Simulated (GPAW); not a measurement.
**A W chain with an O atom bridging one bond: relaxation, then transmission at several levels**

Aim: the conductance of a W chain with an O atom bridging one bond after relaxation, and whether geometry, basis or functional moves it most.

Method: GPAW LCAO, PAW setups; relaxation of the junction within the symmetry of its start, lead ends held, in the first sound run; inputs show where later runs differ, in GPAW 26.7.0.

## (1) The starting structure

The cell holds 17 atoms: 16 W and 1 O. Cell: a = 9.000 Å, b = 9.000 Å, c = 36.200 Å, α = 90.0°, β = 90.0°, γ = 90.0°. Regions: left lead, 8 atoms (8 W); channel, 1 atom (1 O); right lead, 8 atoms (8 W). Vacuum lies along a and b. The structure is stacked along c, and the current runs across the ab planes.

## (2) Relaxation

Transmission follows bond lengths closely, so the atoms between the held lead ends are relaxed first, within whatever symmetry the start has.

File run.py:

```python
import json
from ase import Atoms
from ase.constraints import FixAtoms
from ase.optimize import BFGS
from gpaw import GPAW, FermiDirac

device = Atoms(
    ['W', 'W', 'W', 'W', 'W', 'W', 'W', 'W', 'O', 'W', 'W', 'W', 'W', 'W', 'W', 'W', 'W'],
    positions=[
        [4.50000, 4.50000, 1.12500],
        [4.50000, 4.50000, 3.37500],
        [4.50000, 4.50000, 5.62500],
        [4.50000, 4.50000, 7.87500],
        [4.50000, 4.50000, 10.12500],
        [4.50000, 4.50000, 12.37500],
        [4.50000, 4.50000, 14.62500],
        [4.50000, 4.50000, 16.87500],
        [5.58709, 4.50000, 18.10000],
        [4.50000, 4.50000, 19.32500],
        [4.50000, 4.50000, 21.57500],
        [4.50000, 4.50000, 23.82500],
        [4.50000, 4.50000, 26.07500],
        [4.50000, 4.50000, 28.32500],
        [4.50000, 4.50000, 30.57500],
        [4.50000, 4.50000, 32.82500],
        [4.50000, 4.50000, 35.07500]],
    cell=[[9.0, 0.0, 0.0], [0.0, 9.0, 0.0], [0.0, 0.0, 36.2]],
    pbc=True)

device.set_constraint(FixAtoms([0, 1, 2, 3, 4, 5, 6, 10, 11, 12, 13, 14, 15, 16]))
device.calc = GPAW(mode='lcao', basis='dzp', xc='PBE', h=0.18,
                   kpts={'size': (1, 1, 2), 'gamma': True},
                   symmetry={'tolerance': 1e-3, 'extra_ids': [1, 1, 1, 1, 1, 1, 1, 0, 0, 0, 1, 1, 1, 1, 1, 1, 1]},
                   occupations=FermiDirac(0.1), maxiter=250,
                   mixer=dict(beta=0.1, nmaxold=8, weight=100.0),
                   convergence=dict(density=0.0001), txt='relax.txt')
path = []
opt = BFGS(device, maxstep=0.15)
opt.attach(lambda: path.append((device.get_potential_energy(), device.positions.tolist(), device.get_forces().tolist())))
relaxed = bool(opt.run(fmax=0.05, steps=50))
json.dump(dict(relaxed=relaxed, path=path, positions=device.positions.tolist(), moments=device.get_magnetic_moments().tolist(),
               forces=device.get_forces(apply_constraint=False).tolist()), open('result.json', 'w'))
```

On the command line:

```console
> OMP_NUM_THREADS=1 OPENBLAS_NUM_THREADS=1 python run.py
```

The program printed:

```text
Step          Energy          fmax
BFGS:    0      -89.692165       19.174083
BFGS:    1      -92.857479        4.050374
BFGS:    2      -93.146031        2.024408
BFGS:    3      -93.371280        1.175473
BFGS:    4      -93.402630        0.912171
BFGS:    5      -93.440572        0.564842
BFGS:    6      -93.444750        0.219012
BFGS:    7      -93.446812        0.225446
BFGS:    8      -93.453504        0.486298
BFGS:    9      -93.469552        1.145582
BFGS:   10      -93.501142        1.453326
BFGS:   11      -93.641764        1.232738
BFGS:   12      -93.794630        1.112461
BFGS:   13      -93.934539        0.950088
BFGS:   14      -94.035872        0.641768
BFGS:   15      -94.058989        0.798622
[...]
BFGS:   24      -94.414530        1.180483
BFGS:   25      -94.454313        1.153500
BFGS:   26      -94.497476        1.095431
BFGS:   27      -94.547815        0.940653
BFGS:   28      -94.611618        0.677124
BFGS:   29      -94.648298        0.469524
BFGS:   30      -94.663859        0.176842
BFGS:   31      -94.666716        0.023736
```

Run time: 73 min. Hardware: 1 thread of Arm Neoverse V1, shared host; peak memory 1.9 GiB.

Step by step (22 of 32):

| step | energy less that of the first step (eV) | largest force (eV/Å) |
| --- | --- | --- |
| 1 | 0.0000 | 19.1741 |
| 2 | -3.1708 | 4.0504 |
| 4 | -3.6696 | 1.1755 |
| 5 | -3.6971 | 0.9122 |
| 7 | -3.7354 | 0.2190 |
| 8 | -3.7376 | 0.2254 |
| 10 | -3.7603 | 1.1456 |
| 11 | -3.7915 | 1.4533 |
| 13 | -4.0830 | 1.1125 |
| 14 | -4.2241 | 0.9501 |
| 16 | -4.3513 | 0.7986 |
| 17 | -4.3598 | 0.5164 |
| 19 | -4.4046 | 0.3136 |
| 20 | -4.4848 | 0.6574 |
| 22 | -4.5924 | 1.1316 |
| 23 | -4.6345 | 1.1589 |
| 25 | -4.7181 | 1.1805 |
| 26 | -4.7582 | 1.1535 |
| 28 | -4.8523 | 0.9407 |
| 29 | -4.9178 | 0.6771 |
| 31 | -4.9709 | 0.1768 |
| 32 | -4.9737 | 0.0237 |

The atoms that moved most (Å):

| atom | dx | dy | dz | length |
| --- | --- | --- | --- | --- |
| O9 | -2.341 | 0.000 | 0.000 | 2.341 |
| W8 | -1.666 | 0.000 | -0.677 | 1.798 |
| W10 | -1.666 | 0.000 | 0.677 | 1.798 |

The relaxation lowered the energy of the cell by 4.97 eV (energies extrapolated to zero smearing; the optimiser's log prints free energies). The largest force left on a free atom is 0.024 eV/Å.

## (3) Double-zeta polarised basis

The script solves lead and junction separately, takes H and S in the orbital basis, and joins semi-infinite leads through their self-energies; the dzp basis is the working standard.

This step: GPAW LCAO, PAW setups; Landauer transmission from Green's functions with principal layers (ASE), zero bias (GPAW 26.7.0).

File run.py:

```python
import json
import numpy as np
from ase import Atoms
from ase.transport.calculators import TransportCalculator
from gpaw import GPAW, FermiDirac
from gpaw.lcao.tools import get_lcao_hamiltonian
from scipy.linalg import eigh

# The junction with lead layers at both ends, along the third cell vector
device = Atoms(
    ['W', 'W', 'W', 'W', 'W', 'W', 'W', 'W', 'O', 'W', 'W', 'W', 'W', 'W', 'W', 'W', 'W'],
    positions=[
        [4.50000, 4.50000, 1.12500],
        [4.50000, 4.50000, 3.37500],
        [4.50000, 4.50000, 5.62500],
        [4.50000, 4.50000, 7.87500],
        [4.50000, 4.50000, 10.12500],
        [4.50000, 4.50000, 12.37500],
        [4.50000, 4.50000, 14.62500],
        [2.83398, 4.50000, 16.19771],
        [3.24587, 4.50000, 18.10000],
        [2.83398, 4.50000, 20.00229],
        [4.50000, 4.50000, 21.57500],
        [4.50000, 4.50000, 23.82500],
        [4.50000, 4.50000, 26.07500],
        [4.50000, 4.50000, 28.32500],
        [4.50000, 4.50000, 30.57500],
        [4.50000, 4.50000, 32.82500],
        [4.50000, 4.50000, 35.07500]],
    cell=[[9.0, 0.0, 0.0], [0.0, 9.0, 0.0], [0.0, 0.0, 36.2]],
    pbc=True)

# One principal layer of the lead: the first 5 atoms of the device
lead = Atoms(
    ['W', 'W', 'W', 'W', 'W'],
    positions=[
        [4.50000, 4.50000, 1.12500],
        [4.50000, 4.50000, 3.37500],
        [4.50000, 4.50000, 5.62500],
        [4.50000, 4.50000, 7.87500],
        [4.50000, 4.50000, 10.12500]],
    cell=[[9.0, 0.0, 0.0], [0.0, 9.0, 0.0], [0.0, 0.0, 11.25]],
    pbc=True)

settings = dict(mode='lcao', basis='dzp', xc='PBE', h=0.18,
                occupations=FermiDirac(0.1), maxiter=250,
                mixer=dict(beta=0.1, nmaxold=8, weight=100.0),
                convergence=dict(density=0.0001))
energies = np.arange(-2, 2 + 1e-9, 0.025)
eta = 0.0001
n1, n2 = 1, 1
# k and -k transmit alike, so half of the mesh across the current serves
mesh = [(i, j) for i in range(n1) for j in range(n2) if (i, j) <= (-i % n1, -j % n2)]
weights = np.array([1 if (i, j) == (-i % n1, -j % n2) else 2 for i, j in mesh]) / (n1 * n2)

# [... helper functions left out ...]
fermi_lead = ground_state(lead, (1, 1, 10), 'lead.txt')
fermi_device = ground_state(device, (1, 1, 2), 'device.txt')
# [... loop over the mesh left out, but for ...]
        # Shift the lead onto the potential of the device's first layer
        shift = ((H[:, 0, 0] - H0[:, 0, 0]) / S0[0, 0]).real.mean()
# [...]
kT = 8.617333e-5 * 300
bias = [0.1, 0.2, 0.5, 1.0, 1.5, 2.0]
# [... integrals and printing left out ...]
```

The program printed:

```text
basis functions: device 477, principal layer 145
Fermi level: lead -2.6611 eV, device -2.5433 eV; lead shifted by -0.0021 eV
largest coupling past the next layer 7.88e-06 eV, largest misfit of the first layer 0.086 eV
  E-E_F (eV)   T (one spin)  [channel counts left out]
    -2.000    3.0868e-01
    -1.975    3.1492e-01
    -1.950    3.2218e-01
    -1.925    3.3052e-01
    -1.900    3.3998e-01
    -1.875    3.5061e-01
    -1.850    3.6249e-01
    -1.825    3.7567e-01
    -1.800    3.9024e-01
    -1.775    4.0631e-01
    -1.750    4.2399e-01
    -1.725    4.4334e-01
    -1.700    4.6458e-01
    -1.675    4.8792e-01
    -1.650    5.1332e-01
    -1.625    5.4104e-01
[...]
1.825    1.5627e+00
     1.850    1.7101e+00
     1.875    7.1271e-01
     1.900    9.0410e-01
     1.925    9.9310e-01
     1.950    9.9634e-01
     1.975    9.8874e-01
     2.000    9.7655e-01
conductance at 300 K: 1.566 G0 a cell; thermopower -6.175 uV/K
current from the zero-bias T(E) at 0.1 V: 12.094 uA
current from the zero-bias T(E) at 0.2 V: 23.964 uA
current from the zero-bias T(E) at 0.5 V: 56.829 uA
current from the zero-bias T(E) at 1.0 V: 103.07 uA
current from the zero-bias T(E) at 1.5 V: 141.53 uA
current from the zero-bias T(E) at 2.0 V: 181.39 uA
```

The job ended after 5.7 min (1 thread; peak memory 2.1 GiB).

This step gave:

- conductance: 1.566 G₀
- largest coupling past the next principal layer: 7.88e-6 eV
- largest misfit of the first principal layer: 0.08637 eV
- shift that aligns the lead: -0.002070 eV
- basis functions of the junction: 477
- basis functions of a principal layer: 145
- transmission at the Fermi level (one spin): 1.581

One spin. The transmission, zone mean by energy, zero at the Fermi level:

| energy (eV) | transmission, zone mean |
| --- | --- |
| -2.000 | 0.309 |
| -1.900 | 0.340 |
| -1.800 | 0.390 |
| -1.700 | 0.465 |
| -1.600 | 0.571 |
| -1.500 | 0.717 |
| -1.400 | 0.896 |
| -1.300 | 1.07 |
| -1.200 | 1.20 |
| -1.100 | 1.25 |
| -1.050 | 1.25 |
| -1.000 | 1.24 |
| -0.900 | 1.06 |
| -0.800 | 0.362 |
| -0.700 | 0.306 |
| -0.600 | 0.427 |
| -0.500 | 0.529 |
| -0.400 | 0.660 |
| -0.300 | 0.848 |
| -0.200 | 1.11 |
| -0.100 | 1.39 |
| 0.000 | 1.58 |
| 0.100 | 1.65 |
| 0.200 | 1.65 |
| 0.300 | 1.65 |
| 0.400 | 1.67 |
| 0.500 | 1.68 |
| 0.600 | 1.64 |
| 0.700 | 1.51 |
| 0.800 | 1.34 |
| 0.900 | 1.20 |
| 1.000 | 1.1 |
| 1.100 | 1.03 |
| 1.200 | 0.996 |
| 1.300 | 0.979 |
| 1.400 | 0.982 |
| 1.500 | 1.00 |
| 1.600 | 1.05 |
| 1.700 | 1.21 |
| 1.800 | 1.50 |
| 1.850 | 1.71 |
| 1.900 | 0.904 |
| 2.000 | 0.977 |

Not self-consistent under bias; the bias window is split evenly. The current through one cell, from the zero-bias transmission by bias:

| bias (V) | current through one cell, from the zero-bias transmission (μA) |
| --- | --- |
| 0.100 | 12.1 |
| 0.200 | 24.0 |
| 0.500 | 56.8 |
| 1.000 | 103 |
| 1.500 | 142 |
| 2.000 | 181 |

The transmission of the three most open eigenchannels by energy, zero at the Fermi level:

| energy (eV) | channel 1 | channel 2 | channel 3 |
| --- | --- | --- | --- |
| -2.000 | 0.237 | 0.0566 | 0.0139 |
| -1.900 | 0.266 | 0.0547 | 0.0167 |
| -1.800 | 0.311 | 0.0532 | 0.0197 |
| -1.700 | 0.376 | 0.0523 | 0.0230 |
| -1.600 | 0.463 | 0.0526 | 0.0290 |
| -1.500 | 0.576 | 0.0570 | 0.0546 |
| -1.400 | 0.711 | 0.0944 | 0.0587 |
| -1.300 | 0.848 | 0.127 | 0.0645 |
| -1.200 | 0.948 | 0.144 | 0.0708 |
| -1.100 | 0.989 | 0.147 | 0.0761 |
| -1.000 | 0.987 | 0.145 | 0.0784 |
| -0.900 | 0.805 | 0.145 | 0.0755 |
| -0.800 | 0.148 | 0.120 | 0.0651 |
| -0.700 | 0.134 | 0.0641 | 0.0636 |
| -0.600 | 0.160 | 0.151 | 0.0715 |
| -0.500 | 0.217 | 0.192 | 0.0746 |
| -0.400 | 0.268 | 0.267 | 0.0774 |
| -0.300 | 0.397 | 0.317 | 0.0804 |
| -0.200 | 0.594 | 0.363 | 0.0829 |
| -0.100 | 0.818 | 0.404 | 0.0840 |
| 0.000 | 0.966 | 0.433 | 0.0945 |
| 0.100 | 0.997 | 0.450 | 0.122 |
| 0.200 | 0.970 | 0.452 | 0.157 |
| 0.300 | 0.951 | 0.436 | 0.199 |
| 0.400 | 0.965 | 0.397 | 0.245 |
| 0.500 | 0.995 | 0.338 | 0.293 |
| 0.600 | 0.977 | 0.342 | 0.269 |
| 0.700 | 0.870 | 0.388 | 0.205 |
| 0.800 | 0.715 | 0.433 | 0.154 |
| 0.900 | 0.574 | 0.474 | 0.117 |
| 1.000 | 0.513 | 0.467 | 0.0909 |
| 1.100 | 0.550 | 0.387 | 0.0740 |
| 1.200 | 0.589 | 0.324 | 0.0636 |
| 1.300 | 0.631 | 0.274 | 0.0588 |
| 1.400 | 0.675 | 0.235 | 0.0593 |
| 1.500 | 0.719 | 0.208 | 0.0662 |
| 1.600 | 0.766 | 0.195 | 0.0815 |
| 1.700 | 0.891 | 0.189 | 0.123 |
| 1.800 | 0.905 | 0.372 | 0.225 |
| 1.900 | 0.895 | 0.00885 | 7.2e-7 |
| 2.000 | 0.974 | 0.00254 | 1.7e-6 |

Couplings past the next layer reach 7.9e-6 eV, small enough to drop; the matrix elements of the cell's first layer differ from the bulk lead's by up to 0.086 eV. That layer keeps its own values in the calculation, and only beyond it is the lead taken as perfect. The Fermi levels of lead and junction count from different zeros of potential, one for each periodic cell; with both set to zero, the small remaining shift is what aligns them. Without spin-orbit coupling, which is large for these atoms, channel counts and T are those of the scalar-relativistic bands. By hand: G = 1.566 × 77.48 μS = 121 μS, a resistance of 8.24 kΩ; at 0.1 V a linear junction would pass 12.1 μA, and the integral over the bias window gives 12.1 μA.

## (4) Single-zeta polarised basis

The second zeta is dropped, the polarisation orbitals stay.

run.py: that of step 3 with these lines changed.

```diff
@@ -44,3 +44,3 @@
 
-settings = dict(mode='lcao', basis='dzp', xc='PBE', h=0.18,
+settings = dict(mode='lcao', basis='szp(dzp)', xc='PBE', h=0.18,
                 occupations=FermiDirac(0.1), maxiter=250,
```

The program printed:

```text
basis functions: device 265, principal layer 80
Fermi level: lead -2.6335 eV, device -2.5209 eV; lead shifted by -0.0022 eV
largest coupling past the next layer 7.88e-06 eV, largest misfit of the first layer 0.084 eV
  E-E_F (eV)   T (one spin)  [channel counts left out]
    -2.000    3.5903e-01
    -1.975    3.6445e-01
    -1.950    3.7125e-01
    -1.925    3.7944e-01
    -1.900    3.8907e-01
    -1.875    4.0015e-01
    -1.850    4.1275e-01
    -1.825    4.2691e-01
    -1.800    4.4272e-01
    -1.775    4.6028e-01
    -1.750    4.7968e-01
    -1.725    5.0194e-01
    -1.700    5.2479e-01
    -1.675    5.5058e-01
    -1.650    5.7874e-01
    -1.625    6.0935e-01
[...]
1.825    1.8563e+00
     1.850    5.8794e-02
     1.875    7.8715e-01
     1.900    9.5108e-01
     1.925    9.1690e-01
     1.950    9.9671e-01
     1.975    9.9082e-01
     2.000    9.7881e-01
conductance at 300 K: 1.5541 G0 a cell; thermopower -4.657 uV/K
current from the zero-bias T(E) at 0.1 V: 11.999 uA
current from the zero-bias T(E) at 0.2 V: 23.756 uA
current from the zero-bias T(E) at 0.5 V: 56.055 uA
current from the zero-bias T(E) at 1.0 V: 101.05 uA
current from the zero-bias T(E) at 1.5 V: 139.15 uA
current from the zero-bias T(E) at 2.0 V: 179.93 uA
```

It took 3 min on 1 thread; peak memory 2 GiB.

This step gave:

```yaml
conductance: 1.554 G₀
largest_misfit_of_the_first_principal_layer: 0.08446 eV
shift_that_aligns_the_lead: -0.002160 eV
basis_functions_of_the_junction: 265
basis_functions_of_a_principal_layer: 80
transmission_at_the_fermi_level_one_spin: 1.570
```

One spin. Transmission, zone mean against energy, zero at the Fermi level:

| energy (eV) | transmission, zone mean |
| --- | --- |
| -2.000 | 0.359 |
| -1.900 | 0.389 |
| -1.800 | 0.443 |
| -1.700 | 0.525 |
| -1.600 | 0.642 |
| -1.500 | 0.798 |
| -1.400 | 0.976 |
| -1.300 | 1.13 |
| -1.200 | 1.23 |
| -1.100 | 1.25 |
| -1.000 | 1.25 |
| -0.900 | 1.14 |
| -0.800 | 0.405 |
| -0.700 | 0.286 |
| -0.600 | 0.414 |
| -0.500 | 0.514 |
| -0.400 | 0.651 |
| -0.300 | 0.849 |
| -0.200 | 1.12 |
| -0.100 | 1.40 |
| 0.000 | 1.57 |
| 0.100 | 1.60 |
| 0.200 | 1.58 |
| 0.300 | 1.58 |
| 0.400 | 1.61 |
| 0.500 | 1.65 |
| 0.525 | 1.65 |
| 0.600 | 1.63 |
| 0.700 | 1.52 |
| 0.800 | 1.35 |
| 0.900 | 1.20 |
| 1.000 | 1.09 |
| 1.100 | 1.02 |
| 1.200 | 0.987 |
| 1.300 | 0.974 |
| 1.400 | 0.983 |
| 1.500 | 1.01 |
| 1.600 | 1.07 |
| 1.700 | 1.21 |
| 1.800 | 1.70 |
| 1.825 | 1.86 |
| 1.900 | 0.951 |
| 2.000 | 0.979 |

Not self-consistent under bias; the bias window is split evenly. Table of current through one cell, from the zero-bias transmission by bias:

| bias (V) | current through one cell, from the zero-bias transmission (μA) |
| --- | --- |
| 0.100 | 12.0 |
| 0.200 | 23.8 |
| 0.500 | 56.1 |
| 1.000 | 101 |
| 1.500 | 139 |
| 2.000 | 180 |

Table of transmission of the three most open eigenchannels by energy, zero at the Fermi level:

| energy (eV) | channel 1 | channel 2 | channel 3 |
| --- | --- | --- | --- |
| -2.000 | 0.294 | 0.0494 | 0.0128 |
| -1.900 | 0.322 | 0.0469 | 0.0156 |
| -1.800 | 0.368 | 0.0452 | 0.0186 |
| -1.700 | 0.435 | 0.0440 | 0.0233 |
| -1.600 | 0.526 | 0.0471 | 0.0435 |
| -1.500 | 0.641 | 0.0833 | 0.0442 |
| -1.400 | 0.775 | 0.122 | 0.0472 |
| -1.300 | 0.900 | 0.147 | 0.0524 |
| -1.200 | 0.979 | 0.155 | 0.0589 |
| -1.100 | 0.998 | 0.153 | 0.0655 |
| -1.000 | 0.998 | 0.149 | 0.0705 |
| -0.900 | 0.892 | 0.147 | 0.0715 |
| -0.800 | 0.164 | 0.151 | 0.0653 |
| -0.700 | 0.136 | 0.0579 | 0.0519 |
| -0.600 | 0.157 | 0.152 | 0.0652 |
| -0.500 | 0.205 | 0.201 | 0.0679 |
| -0.400 | 0.282 | 0.256 | 0.0704 |
| -0.300 | 0.423 | 0.305 | 0.0729 |
| -0.200 | 0.639 | 0.349 | 0.0750 |
| -0.100 | 0.869 | 0.389 | 0.0766 |
| 0.000 | 0.989 | 0.421 | 0.0839 |
| 0.100 | 0.982 | 0.444 | 0.105 |
| 0.200 | 0.930 | 0.453 | 0.135 |
| 0.300 | 0.903 | 0.445 | 0.173 |
| 0.400 | 0.926 | 0.413 | 0.217 |
| 0.500 | 0.979 | 0.355 | 0.264 |
| 0.600 | 0.992 | 0.313 | 0.283 |
| 0.700 | 0.903 | 0.360 | 0.213 |
| 0.800 | 0.749 | 0.405 | 0.157 |
| 0.900 | 0.604 | 0.446 | 0.117 |
| 1.000 | 0.492 | 0.485 | 0.0900 |
| 1.100 | 0.522 | 0.409 | 0.0721 |
| 1.200 | 0.561 | 0.348 | 0.0609 |
| 1.300 | 0.603 | 0.302 | 0.0554 |
| 1.400 | 0.648 | 0.269 | 0.0550 |
| 1.500 | 0.695 | 0.248 | 0.0608 |
| 1.600 | 0.748 | 0.240 | 0.0733 |
| 1.700 | 0.847 | 0.256 | 0.0980 |
| 1.800 | 0.904 | 0.602 | 0.190 |
| 1.900 | 0.941 | 0.00977 | 2.3e-11 |
| 2.000 | 0.977 | 0.00194 | 7.6e-8 |

The conductance, 1.55 G₀, lies 0.8 % below that of the dzp run.

## (5) Minimal basis

One function for each valence shell of the setup, as for a first survey of a large system.

run.py: that of step 4 with these lines changed.

```diff
@@ -44,3 +44,3 @@
 
-settings = dict(mode='lcao', basis='szp(dzp)', xc='PBE', h=0.18,
+settings = dict(mode='lcao', basis='sz(dzp)', xc='PBE', h=0.18,
                 occupations=FermiDirac(0.1), maxiter=250,
```

The program printed:

```text
basis functions: device 212, principal layer 65
Fermi level: lead -2.6779 eV, device -2.5511 eV; lead shifted by -0.0100 eV
largest coupling past the next layer 7.88e-06 eV, largest misfit of the first layer 0.079 eV
  E-E_F (eV)   T (one spin)  [channel counts left out]
    -2.000    3.4456e-01
    -1.975    3.5103e-01
    -1.950    3.5881e-01
[...]
1.975    9.8735e-01
     2.000    9.7408e-01
conductance at 300 K: 1.5387 G0 a cell; thermopower -5.077 uV/K
current from the zero-bias T(E) at 0.1 V: 11.879 uA
current from the zero-bias T(E) at 0.2 V: 23.515 uA
current from the zero-bias T(E) at 0.5 V: 55.46 uA
current from the zero-bias T(E) at 1.0 V: 99.927 uA
current from the zero-bias T(E) at 1.5 V: 137.48 uA
current from the zero-bias T(E) at 2.0 V: 177.25 uA
```

Wall time 2.6 min (1 thread); peak memory 1.9 GiB.

Numbers from this step:

- conductance: 1.539 G₀
- thermopower: -5.077 μV/K
- largest misfit of the first principal layer: 0.07855 eV
- shift that aligns the lead: -0.009961 eV
- basis functions of the junction: 212
- basis functions of a principal layer: 65
- transmission at the Fermi level (one spin): 1.554

The conductance, 1.54 G₀, lies 1.7 % below that of the dzp run.

(Part 1 of 2 ends here.)

[Logs are printed without paths, hosts, clocks, repeated set-up lines and the standing remarks that a program may print on its own settings, such as how far it seeks lower states.]

[Hosts, paths, dates, database ids (printed as entryN), source tags and the programs' standing remarks are cut or masked in the printed files.]
